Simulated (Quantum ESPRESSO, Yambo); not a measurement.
# TlTe (GaSe-type monolayer): G0W0 with Yambo, start to end, part 2 of 3

How does a plane-wave GW calculation on TlTe (GaSe-type monolayer) run from the first input to the gap?

Quantum ESPRESSO 7.5 and Yambo 5.3.0; PBE and many-body steps on it, plane waves. Known limits of the many-body steps: not at the basis limit; exchange with frozen shells missing; no spin-orbit coupling.

So far. Step 2 (Ground state): The gap is indirect, with the least direct gap 0.10 eV higher. Step 3 (Bands along the symmetry lines): The gap is 0.419 eV, +0.003 eV from the run before at this level.

**4. Empty states on the mesh, 6×6×1 mesh, 73 bands**

Level of this step: DFT, PBE, plane waves, norm-conserving pseudopotentials (Quantum ESPRESSO).

The sums over transitions need many empty states on a uniform mesh; this step solves for them.

Input file pw.in:

```
&control
  calculation = 'nscf'
  prefix = 'x'
  outdir = 'o'
  pseudo_dir = 'pseudo'
/
&system
  ibrav = 0
  nat = 4
  ntyp = 2
  ecutwfc = 68.0
  nbnd = 73
  force_symmorphic = .true.
/
&electrons
  conv_thr = 1e-9
  electron_maxstep = 80
  diago_full_acc = .true.
  diago_thr_init = 5e-6
/
ATOMIC_SPECIES
  Tl 204.38 Tl.upf
  Te 127.6 Te.upf
CELL_PARAMETERS angstrom
  4.5437138309 -0.0000000002 0.0000000000
  -2.2718569153 3.9349716052 0.0000000000
  0.0000000000 0.0000000000 19.0000000000
ATOMIC_POSITIONS crystal
  Tl 0.3333333333 0.6666666667 0.5768673338
  Tl 0.3333333333 0.6666666667 0.4231326662
  Te 0.6666666667 0.3333333333 0.6494308644
  Te 0.6666666667 0.3333333333 0.3505691356
K_POINTS automatic
  6 6 1 0 0 0
```

Launch:

```console
OMP_NUM_THREADS=1 mpirun -n 4 pw.x -nk 4 -in pw.in > pw.out
```

What it wrote:

```text
[banner, memory and clock lines left out]
Program PWSCF v.7.5 starts

     Atomic positions and unit cell read from directory:
     o/x.save/

     Message from routine setup:
     using ibrav=0 with symmetry is DISCOURAGED, use correct ibrav instead

     G-vector sticks info

     bravais-lattice index     =            0
     lattice parameter (alat)  =       8.5864  a.u.
     unit-cell volume          =    2292.4653 (a.u.)^3
     number of atoms/cell      =            4
     number of atomic types    =            2
     number of electrons       =        58.00
     number of Kohn-Sham states=           73
     kinetic-energy cutoff     =      68.0000  Ry
     charge density cutoff     =     272.0000  Ry
     Exchange-correlation= PBE
                           (   1   4   3   4   0   0   0)

     celldm(1)=   8.586375  celldm(2)=   0.000000  celldm(3)=   0.000000
     celldm(4)=   0.000000  celldm(5)=   0.000000  celldm(6)=   0.000000

     crystal axes: (cart. coord. in units of alat)
               a(1) = (   1.000000  -0.000000   0.000000 )
               a(2) = (  -0.500000   0.866025   0.000000 )
               a(3) = (   0.000000   0.000000   4.181601 )

     reciprocal axes: (cart. coord. in units 2 pi/alat)
               b(1) = (  1.000000  0.577350 -0.000000 )
               b(2) = (  0.000000  1.154701 -0.000000 )
               b(3) = ( -0.000000 -0.000000  0.239143 )
     Pseudo is Norm-conserving + core correction, Zval = 13.0
     Generated using ONCVPSP code by D. R. Hamann
     Using radial grid of 2032 points,  6 beta functions with:
     Pseudo is Norm-conserving + core correction, Zval = 16.0
     Generated using ONCVPSP code by D. R. Hamann
     Using radial grid of 1294 points,  6 beta functions with:
     Tl               13.00   204.38000     Tl( 1.00)
     Te               16.00   127.60000     Te( 1.00)

     12 Sym. Ops. (no inversion) found

   Cartesian axes

     site n.     atom                  positions (alat units)
         1        Tl     tau(   1) = (  -0.0000000   0.5773503   2.4122292  )
         2        Tl     tau(   2) = (  -0.0000000   0.5773503   1.7693721  )
         3        Te     tau(   3) = (   0.5000000   0.2886751   2.7156610  )
         4        Te     tau(   4) = (   0.5000000   0.2886751   1.4659404  )

     number of k points=     7
                       cart. coord. in units 2pi/alat
        k(    1) = (   0.0000000   0.0000000   0.0000000), wk =   0.0555556
        k(    2) = (   0.0000000   0.1924501   0.0000000), wk =   0.3333333
        k(    3) = (   0.0000000   0.3849002   0.0000000), wk =   0.3333333
        k(    4) = (  -0.0000000  -0.5773503   0.0000000), wk =   0.1666667
        k(    5) = (   0.1666667   0.2886751   0.0000000), wk =   0.3333333
        k(    6) = (   0.1666667   0.4811252   0.0000000), wk =   0.6666667
        k(    7) = (   0.3333333   0.5773503   0.0000000), wk =   0.1111111

     Dense  grid:   173637 G-vectors     FFT dimensions: (  45,  45, 192)

     The potential is recalculated from file :
     o/x.save/charge-density

     Starting wfcs are   36 randomized atomic wfcs +   37 random wfcs

     Band Structure Calculation

     End of band structure calculation

          k = 0.0000 0.0000 0.0000 ( 21707 PWs)   bands (ev):

   -36.1003 -36.1003 -36.1003 -36.1003 -36.0511 -36.0511 -36.0510 -36.0510
   -36.0346 -36.0345 -11.4399 -11.1530 -11.1530 -11.0582 -10.9917 -10.9917
   -10.9754 -10.9754 -10.9007 -10.8004 -10.8004 -10.3967  -5.7167  -3.6837
[...]
15.4786

          k = 0.0000 0.1925 0.0000 ( 21751 PWs)   bands (ev):

[...]
15.9212

          k = 0.0000 0.3849 0.0000 ( 21676 PWs)   bands (ev):

[...]
12.5836  12.6398  12.9814  13.0177  13.0769  13.7654  14.0820  14.1040
    14.4386  14.5442  14.7534  14.9422  14.9803  15.0100  15.1770  15.4594
    15.4871

          k =-0.0000-0.5774 0.0000 ( 21676 PWs)   bands (ev):

     [... further k-points ...]

     highest occupied, lowest unoccupied level (ev):    -0.0273    0.4262

     XML data file, pseudopotentials, collected wavefunctions
```

Elapsed: 23 s, on 4 MPI ranks of Arm Neoverse V2, shared host; peak memory 0.99 GiB; 92 s of CPU time.

This step gave:

```
gap                                                           : 0.4535 eV
k of the valence top                                          : 0, 0.1667, 0
k of the conduction bottom                                    : 0, 0, 0
least direct gap                                              : 0.5152 eV
k points computed                                             : 7
lowest point of the top converged band, above the valence top : 15.51 eV
```

On this mesh the gap is 0.454 eV. The earlier step found 0.416 eV, so this mesh misses an edge.

**5. Conversion and set-up**

This step: Yambo 5.3.0; conversion and set-up on PBE, plane waves, norm-conserving pseudopotentials.

The states are converted to the many-body program's format and the q mesh is built.

Launch:

```console
(cd o/x.save; p2y > p2y.log; mv SAVE ../..); yambo > setup.log
```

What it wrote:

```text
 Yambo, version 5.3.0

 [02] CORE Variables Setup
 =========================

  [02.01] Unit cells
  ==================

  Cell kind             :  HCP
  Atoms in the cell     :  Tl  Te
  number of Tl atoms    :  2
  number of Te atoms    :  2

  List of atomic masses
  Mass of Tl    :  204.3800
  Mass of Te    :  127.6000

  List of atomic coordinates    : [cc]
  Tl1       : -0.24035E-09   4.9573       20.712      order 1
  Tl2       : -0.24035E-09   4.9573       15.192      order 2
  Te1       :   4.29319   2.47867  23.31768  order 3
  Te2       :   4.29319   2.47867  12.58711  order 4

  Alat factors          :   8.58637   7.43602  35.90480 [a.u.]
  Direct lattice volume :   2292.47    [a.u.]
  Direct lattice vectors:  A[ 1 ]  A[ 2 ]  A[ 3 ]
   A[ 1 ]:   1.0000     -0.50826E-10   0.0000      [iru]
    8.5864     -0.37795E-09   0.0000      [cc]
   A[ 2 ]: -0.500000  1.000000  0.000000  [iru]
  -4.293187  7.436019  0.000000  [cc]
   A[ 3 ]:  0.000000  0.000000  1.000000  [iru]
    0.00000   0.00000  35.90480  [cc]

  Recip. lattice volume :  0.108202 [a.u.]
  Recip. lattice vectors:  B[ 1 ]  B[ 2 ]  B[ 3 ]
   B[ 1 ]:  1.000000  0.500000  0.000000  [iku]
   0.731762  0.422483 -0.000000  [cc]
   B[ 2 ]:  0.50826E-10   1.0000       0.0000      [iku]
   0.37193E-10  0.84497      -0.0000      [cc]
   B[ 3 ]:  0.000000  0.000000  1.000000  [iku]
  -0.000000 -0.000000  0.174996  [cc]

  [02.02] Symmetries
  ==================

  Inversion symmetry    : yes
  Spatial inversion     : no
  Inversion index       :  13
  K-space Time-reversal : yes
  Magnetic symmetries   : no
  Time-reversal derived K-space symmetries:  13  24
  Group table correct   : yes
  Symmetries units      :  [cc]

   [S  1]:   1.0000     -0.34746E-26   0.0000      0.16536E-17   1.0000       0.0000       0.0000       0.0000       1.0000
   [S  2]:  -1.0000      0.88034E-10   0.0000      0.76240E-10   1.0000       0.0000       0.0000       0.0000      -1.0000
   [S  3]: -0.500000  0.866025  0.000000 -0.866025 -0.500000  0.000000  0.000000  0.000000  1.000000
[...]
[S  9]: -0.500000 -0.866025  0.000000  0.866025 -0.500000  0.000000  0.000000  0.000000 -1.000000
   [S 10]: -0.500000  0.866025  0.000000 -0.866025 -0.500000  0.000000  0.000000  0.000000 -1.000000
     [... 12 further rows ...]
   [S*23]: -0.500000 -0.866025 -0.000000 -0.866025  0.500000 -0.000000 -0.000000 -0.000000 -1.000000
   [S*24]: -0.500000  0.866025 -0.000000  0.866025  0.500000 -0.000000 -0.000000 -0.000000 -1.000000

  [02.03] Reciprocal space
  ========================

  nG shells         :   7558
  nG charge         :  173637
  nG WFs            :  25375
  nC WFs            :  21751
  G-vecs. in first 80 shells:  [ Number ]
     1    3    5    7    9   15   27   29   41
    53   55   67   79   81   93   95  101  113
   125  137  149  151  163  175  181  193  205
[...]
K/Q-points units:
  rlu = crystal or reduced units; cc = cartesian coordinates; iku = interal k-units

  K [1]          [rlu]:  0.000000  0.000000  0.000000
         WF components:  21707
  K [2]          [rlu]: -0.29870E-26  0.16667       0.0000
         WF components:  21751
  K [3]          [rlu]: -0.59740E-26  0.33333       0.0000
         WF components:  21676
  K [4]          [rlu]:  0.23367E-26 -0.50000       0.0000
         WF components:  21676
  K [5]          [rlu]:  0.166667  0.166667  0.000000
         WF components:  21703
  K [6]          [rlu]:  0.166667  0.333333  0.000000
         WF components:  21708
  K [7]          [rlu]:  0.333333  0.333333  0.000000
         WF components:  21723

  [02.05] Energies & Occupations
  ==============================

  [X] === General ===
  [X] Electronic Temperature                        :  0.000000  0.000000 [eV K]
  [X] Bosonic    Temperature                        :  0.000000  0.000000 [eV K]
  [X] Finite Temperature mode                       : no
  [X] El. density                                   :  0.17073E+24 [cm-3]
  [X] Fermi Level                                   : -0.027259 [eV]

  [X] === Gaps and Widths ===
  [X] Conduction Band Min                           :  0.453506 [eV]
  [X] Valence Band Max                              :  0.000000 [eV]
  [X] Filled Bands                                  :  29
  [X] Empty Bands                                   :   30   73
  [X] Direct Gap                                    :  0.515210 [eV]
  [X] Direct Gap localized at k                     :  1
  [X] Indirect Gap                                  :  0.453506 [eV]
  [X] Indirect Gap between kpts                     :  2  1
  [X] Last valence band width                       :  1.022527 [eV]
  [X] 1st conduction band width                     :  0.894577 [eV]

  E @ K [1]:  [eV]
  -36.07307 -36.07307 -36.07299 -36.07299 -36.02387 -36.02387 -36.02375 -36.02375
[...]
occ @ K [1]
[...]
E @ K [2]:  [eV]
[...]
occ @ K [2]
[...]
E @ K [3]:  [eV]
[...]
occ @ K [3]
[...]
E @ K [4]:  [eV]
[...]
occ @ K [4]
[...]
E @ K [5]:  [eV]
[...]
occ @ K [5]
[...]
E @ K [6]:  [eV]
[...]
occ @ K [6]
[...]
E @ K [7]:  [eV]
[...]
occ @ K [7]
[...]
0.000000  0.000000  0.000000  0.000000  0.000000  0.000000  0.000000  0.000000
   0.000000  0.000000  0.000000  0.000000  0.000000  0.000000  0.000000  0.000000

 [03] Transferred momenta grid and indexing
 ==========================================

 IBZ Q-points                                      :   7
 BZ  Q-points                                      :   36

 K/Q-points units:
 rlu = crystal or reduced units; cc = cartesian coordinates; iku = interal k-units

 Q [1]          [rlu]:  0.000000  0.000000  0.000000
 Q [2]          [rlu]:  0.31824E-18  0.16667       0.0000
 Q [3]          [rlu]:  0.63647E-18  0.33333       0.0000
 Q [4]          [rlu]: -0.95471E-18 -0.50000       0.0000
 Q [5]          [rlu]:  0.166667  0.166667  0.000000
 Q [6]          [rlu]:  0.166667  0.333333  0.000000
 Q [7]          [rlu]:  0.333333  0.333333  0.000000

  [03.01] X indexes
  =================

   [03.01.01] Sigma indexes
   ========================

 [06] Game Over & Game summary
```

(Continued in part 3 of 3.)

[Paths, hosts, dates, memory and timing lines, banners, echoed tables and standing remarks are left out of the program output.]

[Logs are printed without paths, hosts, clocks, repeated set-up lines and the standing remarks that a program may print on its own settings, such as how far it seeks lower states.]

[Runs of the session that timed out or met a known fault of the program may be left out.]

[Hosts, paths, dates, database ids (printed as entryN), source tags and the programs' standing remarks are cut or masked in the printed files.]
